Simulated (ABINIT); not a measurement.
# RbH3Pb (Pm-3m): from the cell to the phonon bands, part 2 of 4

How does RbH3Pb (Pm-3m) vibrate, and is this structure a minimum?

ABINIT 10.8.3; DFT PBE, scalar-relativistic, plane waves, PseudoDojo norm-conserving pseudopotentials.

So far. Step 5 (Relaxation): The volume changes by -0.0 % in this run and stands -18.9 % from the first cell. The relaxed cell has a = 4.685 Å (conventional setting).

The structure was built from a prototype and need not be the compound's stable phase.

## Step 8: Linear response at Γ

The derivative of the wavefunctions by k comes first, since the response to a field is built on it; then the field and the displacements that symmetry doesn't supply are solved at q = 0.

It reads the wavefunctions written in step 6.

File dfpt_gamma.abi:

```
ndtset 2

# common to the responses
getwfk_filepath "gso_WFK"
kptopt 2
nqpt 1
qpt 0.0 0.0 0.0
asr 0
chneut 0

# d/dk
rfelfd1 2
rfdir1 1 1 1
iscf1 -3
tolwfr1 1.0d-20

# displacements, field
rfphon2 1
rfatpol2 1 5
rfdir2 1 1 1
rfelfd2 3
getddk2 1
tolvrs2 1.0d-10
prtwf2 0
prtpot2 1

# basis, mesh and filling
ecut 32.0
ngkpt 4 4 4
nshiftk 1
shiftk 0.0 0.0 0.0
istwfk *1
occopt 1
nband 13
nstep 100
diemac 9.0
prtebands 0
prtgsr 0
useylm 1

# cell and atoms
acell 3*1.0 Angstrom
rprim 
    4.684762444 0.0 0.0
    0.0 4.684762444 0.0
    0.0 0.0 4.684762444
ntypat 3
znucl 37 82 1
natom 5
typat 1 2 3 3 3
xred 
    0.0 0.0 0.0
    0.5 0.5 0.5
    0.5 0.5 0.0
    0.5 0.0 0.5
    0.0 0.5 0.5
pp_dirpath "./pseudo"
pseudos "Rb.upf, Pb.upf, H.upf"
```

Started as:

```console
$ OMP_NUM_THREADS=1 mpirun -n 8 abinit dfpt_gamma.abi > dfpt_gamma.log
```

Numbers of over 12 decimals in the logs are rounded to 6 here.

dfpt_gamma.abo, the main output file:

```text
[banners, grids, parts of the stress and lines that vanish by symmetry left out]
- input  file    -> dfpt_gamma.abi
- output file    -> dfpt_gamma.abo
- root for input  files -> dfpt_gammai
[...]
DATASET    1 : space group Pm -3 m (#221); Bravais cP (primitive cubic)
[...]
nfft =      110592          nkpt =          36
[...]
DATASET    2 : space group Pm -3 m (#221); Bravais cP (primitive cubic)
[...]
nfft =      110592          nkpt =          36
[...]
== DATASET  1 ==================================================================
[...]
cutoff_energies: {ecut:  32.0, pawecutdg:  -1.0, }
[...]
-  1.00000   1.00000  171031                  znucl, zion, pspdat
[...]
Perturbation : derivative vs k along direction   1
[...]
-ETOT  1  -25.680179001061     -2.568E+01 5.931E-01 0.000E+00
 ETOT  2  -25.753862823272     -7.368E-02 7.225E-03 0.000E+00
 ETOT  3  -25.756473890666     -2.611E-03 3.103E-03 0.000E+00
 ETOT  4  -25.756640802071     -1.669E-04 1.663E-04 0.000E+00
 ETOT  5  -25.756654473386     -1.367E-05 6.025E-05 0.000E+00
[...]
At SCF step   26   max residual=  9.97E-21 < tolwfr=  1.00E-20 =>converged.
[...]
Perturbation : derivative vs k along direction   2
[...]
-ETOT  1  -25.680343208806     -2.568E+01 5.931E-01 0.000E+00
[...]
At SCF step   26   max residual=  9.96E-21 < tolwfr=  1.00E-20 =>converged.
[...]
Perturbation : derivative vs k along direction   3
[...]
-ETOT  1  -25.680179013791     -2.568E+01 5.931E-01 0.000E+00
[...]
At SCF step   24   max residual=  9.98E-21 < tolwfr=  1.00E-20 =>converged.
[...]
1        1       4.9880152235    0.0000000000
     1        2       0.0000000000    0.0000000000
     1        3       0.0000000000    0.0000000000
     2        1       0.0000000000    0.0000000000
     2        2       4.9880152238   -0.0000000000
     2        3       0.0000000000    0.0000000000
     3        1       0.0000000000    0.0000000000
     3        2       0.0000000000    0.0000000000
     3        3       4.9880152242   -0.0000000000
[...]
== DATASET  2 ==================================================================
[...]
cutoff_energies: {ecut:  32.0, pawecutdg:  -1.0, }
[...]
Perturbation : displacement of atom   1   along direction   1
[...]
-ETOT  1   1.639210     -1.446E+03 4.473E+00 2.281E+02
[...]
At SCF step   14       vres2   =  4.31E-11 < tolvrs=  1.00E-10 =>converged.
[...]
Perturbation : displacement of atom   2   along direction   1
[...]
-ETOT  1   3.990099     -1.491E+04 2.325E+01 4.782E+02
[...]
At SCF step   13       vres2   =  5.57E-11 < tolvrs=  1.00E-10 =>converged.
[...]
Perturbation : displacement of atom   3   along direction   1
[...]
-ETOT  1  0.379468     -7.753E+01 1.026E+00 1.530E+03
[...]
At SCF step   13       vres2   =  2.80E-11 < tolvrs=  1.00E-10 =>converged.
[...]
Perturbation : displacement of atom   3   along direction   3
[...]
-ETOT  1  -2.870003     -8.340E+01 4.263E+00 1.018E+03
[...]
At SCF step   13       vres2   =  7.96E-11 < tolvrs=  1.00E-10 =>converged.
[...]
Perturbation : homogeneous electric field along direction   1
[...]
-ETOT  1  -3224.2380254871     -3.224E+03 2.709E+02 6.030E+05
[...]
ETOT 15  -3429.3058881835     -7.103E-10 6.910E-10 8.810E-09
 ETOT 16  -3429.3058881827      7.531E-10 1.108E-10 2.539E-11
 At SCF step   16       vres2   =  2.54E-11 < tolvrs=  1.00E-10 =>converged.
[...]
Dielectric tensor, in cartesian coordinates,
[...]
1    7   1    7       124.3019351611        -0.0000000000
   1    7   2    7        -0.0000000000        -0.0000000000
   1    7   3    7        -0.0000000000        -0.0000000000
   2    7   1    7        -0.0000000000        -0.0000000000
   2    7   2    7       124.3019351611        -0.0000000000
   2    7   3    7        -0.0000000000        -0.0000000000
   3    7   1    7        -0.0000000000        -0.0000000000
   3    7   2    7        -0.0000000000        -0.0000000000
   3    7   3    7       124.3019351611        -0.0000000000
  Effective charges, in cartesian coordinates,
[...]
1    1   1    7         2.0816294595         0.0000000000
   2    1   1    7         0.0000000000         0.0000000000
   3    1   1    7         0.0000000000         0.0000000000
   1    2   1    7         7.0871558105         0.0000000000
   2    2   1    7         0.0000000000         0.0000000000
[...]
Effective charges, in cartesian coordinates,
[...]
2    7   1    5         0.0000000000         0.0000000000
   3    7   1    5         0.0000000000         0.0000000000
   1    7   2    5         0.0000000000         0.0000000000
   2    7   2    5         2.6225904134         0.0000000000
   3    7   2    5         0.0000000000         0.0000000000
   1    7   3    5         0.0000000000         0.0000000000
   2    7   3    5         0.0000000000         0.0000000000
   3    7   3    5         2.6225904134         0.0000000000
  Phonon wavevector (reduced coordinates) :  0.00000  0.00000  0.00000
 Phonon energies in Hartree :
[...]
Phonon frequencies in cm-1    :
- -1.071173E+03 -1.071173E+03 -1.071173E+03  4.408450E-01  4.408452E-01
-  4.408460E-01  4.757464E+01  4.757464E+01  4.757464E+01  1.584665E+02
-  1.584665E+02  1.584665E+02  2.893310E+02  2.893310E+02  2.893310E+02
  Phonon at Gamma, with non-analyticity in the
[...]
Phonon energies in Hartree :
[...]
Phonon frequencies in cm-1    :
- -1.071173E+03 -1.071173E+03 -4.157452E+01  4.408450E-01  4.408452E-01
-  3.782015E+01  4.757464E+01  4.757464E+01  1.584665E+02  1.584665E+02
-  1.584665E+02  2.870890E+02  2.893310E+02  2.893310E+02  5.632186E+02
  Phonon at Gamma, with non-analyticity in the
[...]
Phonon energies in Hartree :
[...]
Phonon frequencies in cm-1    :
- -1.071173E+03 -1.071173E+03 -4.157452E+01  4.408450E-01  4.408460E-01
-  3.782015E+01  4.757464E+01  4.757464E+01  1.584665E+02  1.584665E+02
-  1.584665E+02  2.870890E+02  2.893310E+02  2.893310E+02  5.632186E+02
  Phonon at Gamma, with non-analyticity in the
[...]
Phonon energies in Hartree :
[...]
Phonon frequencies in cm-1    :
- -1.071173E+03 -1.071173E+03 -4.157452E+01  4.408452E-01  4.408460E-01
-  3.782015E+01  4.757464E+01  4.757464E+01  1.584665E+02  1.584665E+02
-  1.584665E+02  2.870890E+02  2.893310E+02  2.893310E+02  5.632186E+02
[...]
fcart2     0.0000000000E+00  0.0000000000E+00  0.0000000000E+00
           strten2     0.0000000000E+00  0.0000000000E+00  0.0000000000E+00
================================================================================
```

Elapsed: 2 min, on 8 MPI ranks of Arm Neoverse V1, shared host.

Numbers from this step:

```yaml
miss_of_the_charge_sum_rule: 4.779 e
largest_acoustic_frequency_at_the_zone_centre_before_the_sum_rule: 0.44 cm⁻¹
highest_optical_zone_centre_mode_no_lo_to_term: 289.3 cm⁻¹
lowest_optical_zone_centre_mode: -1071 cm⁻¹
mean_high_frequency_dielectric_constant: 124.3
largest_born_charge_in_size_third_of_the_trace: 7.087 e
```

Born charge (rows field, columns displacement), before the sum rule (e), principal values of the symmetric part by kind of site:

```tsv
atom	atoms with these values	low	middle	high	mean
Rb1	1	2.08	2.08	2.08	2.08
Pb2	1	7.09	7.09	7.09	7.09
H3	3	-19.19	2.62	2.62	-4.65
```

In full for Pb2:

```
7.09 0.00 0.00
0.00 7.09 0.00
0.00 0.00 7.09
```

High-frequency dielectric tensor:

```
124.3   0.0   0.0
  0.0 124.3   0.0
  0.0   0.0 124.3
```

The acoustic modes at Γ come out as far as 0.4 cm⁻¹ from zero, where they should vanish, a small numerical error; the Born charges miss their sum rule by 4.8 e, too much: mesh or cutoff is short for the field response. The lowest optical mode is imaginary, 1071i cm⁻¹, an instability at this level and on this k mesh.

## Step 9: Linear response on the mesh

Linear response treats each wavevector of the 2×2×2 mesh in the unit cell; the first-order potentials are kept for the electron-phonon matrix elements.

File dfpt_q.abi:

```
ndtset 3

# wavevectors
qpt1 0.5 0.0 0.0
qpt2 0.5 0.5 0.0
qpt3 0.5 0.5 0.5

# displacements
getwfk_filepath "gso_WFK"
getwfq_filepath "gso_WFK"
kptopt 3
nqpt 1
rfphon 1
rfatpol 1 5
rfdir 1 1 1
tolvrs 1.0d-10
prtwf 0
prtpot 1

# basis, mesh and filling
ecut 32.0
ngkpt 4 4 4
nshiftk 1
shiftk 0.0 0.0 0.0
istwfk *1
occopt 1
nband 13
nstep 100
diemac 9.0
prtebands 0
prtgsr 0
useylm 1

# cell and atoms
acell 3*1.0 Angstrom
rprim 
    4.684762444 0.0 0.0
    0.0 4.684762444 0.0
    0.0 0.0 4.684762444
ntypat 3
znucl 37 82 1
natom 5
typat 1 2 3 3 3
xred 
    0.0 0.0 0.0
    0.5 0.5 0.5
    0.5 0.5 0.0
    0.5 0.0 0.5
    0.0 0.5 0.5
pp_dirpath "./pseudo"
pseudos "Rb.upf, Pb.upf, H.upf"
```

Started as:

```console
$ OMP_NUM_THREADS=1 mpirun -n 8 abinit dfpt_q.abi > dfpt_q.log
```

dfpt_q.abo, the main output file:

```text
[banners, grids, parts of the stress and lines that vanish by symmetry left out]
- input  file    -> dfpt_q.abi
- output file    -> dfpt_q.abo
- root for input  files -> dfpt_qi
[...]
DATASET    1 : space group Pm -3 m (#221); Bravais cP (primitive cubic)
[...]
nfft =      110592          nkpt =          64
[...]
DATASET    2 : space group Pm -3 m (#221); Bravais cP (primitive cubic)
[...]
nfft =      110592          nkpt =          64
[...]
DATASET    3 : space group Pm -3 m (#221); Bravais cP (primitive cubic)
[...]
nfft =      110592          nkpt =          64
[...]
== DATASET  1 ==================================================================
[...]
cutoff_energies: {ecut:  32.0, pawecutdg:  -1.0, }
[...]
Perturbation : displacement of atom   1   along direction   1
[...]
-ETOT  1   2.818305     -1.571E+03 4.479E+00 5.102E+03
 ETOT  2   1.474854     -1.343E+00 3.837E-03 3.303E+02
 ETOT  3   1.365995     -1.089E-01 2.019E-04 6.168E+01
 ETOT  4   1.363938     -2.058E-03 2.052E-05 5.472E+00
 ETOT  5   1.362967     -9.703E-04 1.314E-06 4.100E-02
[...]
At SCF step   12       vres2   =  9.30E-11 < tolvrs=  1.00E-10 =>converged.
[...]
Perturbation : displacement of atom   1   along direction   2
[...]
-ETOT  1   1.577377     -1.440E+03 4.475E+00 1.680E+02
[...]
At SCF step   11       vres2   =  5.67E-11 < tolvrs=  1.00E-10 =>converged.
[...]
Perturbation : displacement of atom   2   along direction   1
[...]
-ETOT  1   10.558716224622     -1.521E+04 2.324E+01 4.814E+04
[...]
At SCF step   13       vres2   =  3.21E-11 < tolvrs=  1.00E-10 =>converged.
[...]
Perturbation : displacement of atom   2   along direction   2
[...]
-ETOT  1   4.233368     -1.489E+04 2.333E+01 5.262E+02
[...]
At SCF step   13       vres2   =  1.16E-11 < tolvrs=  1.00E-10 =>converged.
[...]
Perturbation : displacement of atom   3   along direction   1
[...]
-ETOT  1   1.081618     -7.839E+01 7.355E-01 1.328E+04
[...]
Perturbation : displacement of atom   3   along direction   2
[...]
-ETOT  1  0.383432     -7.745E+01 6.716E-01 1.316E+03
[...]
Perturbation : displacement of atom   3   along direction   3
[...]
-ETOT  1  -2.818737     -8.327E+01 2.919E+00 8.644E+02
[...]
Perturbation : displacement of atom   5   along direction   1
[...]
-ETOT  1   4.011469     -7.809E+01 1.080E+00 9.927E+03
[...]
Perturbation : displacement of atom   5   along direction   2
[...]
-ETOT  1  0.463015     -7.737E+01 3.333E-01 1.414E+03
[...]
Phonon wavevector (reduced coordinates) :  0.50000  0.00000  0.00000
 Phonon energies in Hartree :
[...]
Phonon frequencies in cm-1    :
- -1.042353E+03 -1.042353E+03  3.597559E+01  3.597559E+01  3.921430E+01
-  3.921430E+01  4.947262E+01  7.278992E+01  2.569240E+02  2.569240E+02
-  2.730166E+02  2.730166E+02  3.039654E+02  3.735383E+02  1.043388E+03
[...]
== DATASET  2 ==================================================================
[...]
cutoff_energies: {ecut:  32.0, pawecutdg:  -1.0, }
[...]
Perturbation : displacement of atom   1   along direction   1
[...]
-ETOT  1   2.095521     -1.508E+03 4.482E+00 1.032E+03
[...]
Perturbation : displacement of atom   1   along direction   3
[...]
-ETOT  1   1.560944     -1.435E+03 4.477E+00 1.829E+02
[...]
Perturbation : displacement of atom   2   along direction   1
[...]
-ETOT  1   9.122256     -1.506E+04 2.327E+01 1.260E+04
[...]
Perturbation : displacement of atom   2   along direction   3
[...]
-ETOT  1   4.411961     -1.488E+04 2.334E+01 5.563E+02
[...]
Perturbation : displacement of atom   3   along direction   1
[...]
-ETOT  1  0.667213     -7.801E+01 9.207E-01 4.263E+03
[...]
Perturbation : displacement of atom   3   along direction   3
[...]
-ETOT  1  -2.867054     -8.327E+01 4.230E+00 7.746E+02
[...]
Perturbation : displacement of atom   4   along direction   1
[...]
-ETOT  1  0.938825     -7.774E+01 2.678E-01 5.522E+03
[...]
Perturbation : displacement of atom   4   along direction   2
[...]
-ETOT  1   3.992779     -7.731E+01 1.093E+00 6.041E+03
[...]
Perturbation : displacement of atom   4   along direction   3
[...]
-ETOT  1  0.471733     -7.730E+01 3.756E-01 1.289E+03
[...]
Phonon wavevector (reduced coordinates) :  0.50000  0.50000  0.00000
 Phonon energies in Hartree :
[...]
Phonon frequencies in cm-1    :
- -1.045043E+03 -1.237418E+02  2.939277E+01  2.939277E+01  3.891795E+01
-  4.706643E+01  6.807840E+01  6.807840E+01  2.639093E+02  2.639093E+02
-  2.894119E+02  2.894119E+02  5.506784E+02  1.021195E+03  1.058511E+03
[...]
== DATASET  3 ==================================================================
[...]
cutoff_energies: {ecut:  32.0, pawecutdg:  -1.0, }
[...]
Perturbation : displacement of atom   1   along direction   1
[...]
-ETOT  1   1.866652     -1.484E+03 4.484E+00 2.767E+02
[...]
Perturbation : displacement of atom   2   along direction   1
[...]
-ETOT  1   9.087714     -1.500E+04 2.328E+01 7.633E+03
[...]
Perturbation : displacement of atom   3   along direction   1
[...]
-ETOT  1  0.724463     -7.765E+01 3.806E-01 3.117E+03
[...]
At SCF step   11       vres2   =  1.47E-11 < tolvrs=  1.00E-10 =>converged.
[...]
Perturbation : displacement of atom   3   along direction   3
[...]
-ETOT  1   4.048947     -7.695E+01 1.093E+00 5.219E+03
[...]
ETOT 10   3.233142     -2.571E-11 5.043E-14 3.795E-10
 ETOT 11   3.233142      8.100E-13 5.177E-15 1.178E-11
 At SCF step   11       vres2   =  1.18E-11 < tolvrs=  1.00E-10 =>converged.
[...]
Phonon wavevector (reduced coordinates) :  0.50000  0.50000  0.50000
 Phonon energies in Hartree :
[...]
Phonon frequencies in cm-1    :
- -1.431880E+02 -1.431880E+02 -1.431880E+02  4.704620E+01  4.704620E+01
-  4.704620E+01  7.653460E+01  7.653460E+01  7.653460E+01  4.794140E+02
-  4.794140E+02  4.794140E+02  1.001175E+03  1.058807E+03  1.058807E+03
[...]
strten2     0.0000000000E+00  0.0000000000E+00  0.0000000000E+00
           strten3     0.0000000000E+00  0.0000000000E+00  0.0000000000E+00
================================================================================
```

Run time: 6.4 min. Hardware: 8 MPI ranks; 51 min of CPU time.

Read from the output:

```yaml
lowest_mode_on_the_q_mesh_acoustic_ones_at_the_zone_centre_apart: -1071 cm⁻¹
```

Frequencies (cm⁻¹) before the sum rule at the irreducible wavevectors but Γ, which is solved apart; negative means imaginary. Frequencies by wavevector:

```tsv
q (fractions)	star	mode 1	mode 2	mode 3	mode 4	mode 13	mode 14	mode 15
0.5 0 0	3	-1042	-1042	35.98	35.98	304	373.5	1043
0.5 0.5 0	3	-1045	-123.7	29.39	29.39	550.7	1021	1059
0.5 0.5 0.5	1	-143.2	-143.2	-143.2	47.05	1001	1059	1059
```

(Part 2 of 4 ends here.)

[Host names and launcher messages were left out of these logs when they were recorded.]

[Logs are printed without paths, hosts, clocks, repeated set-up lines and the standing remarks that a program may print on its own settings, such as how far it seeks lower states.]

[Hosts, paths, dates, database ids (printed as entryN), source tags and the programs' standing remarks are cut or masked in the printed files.]
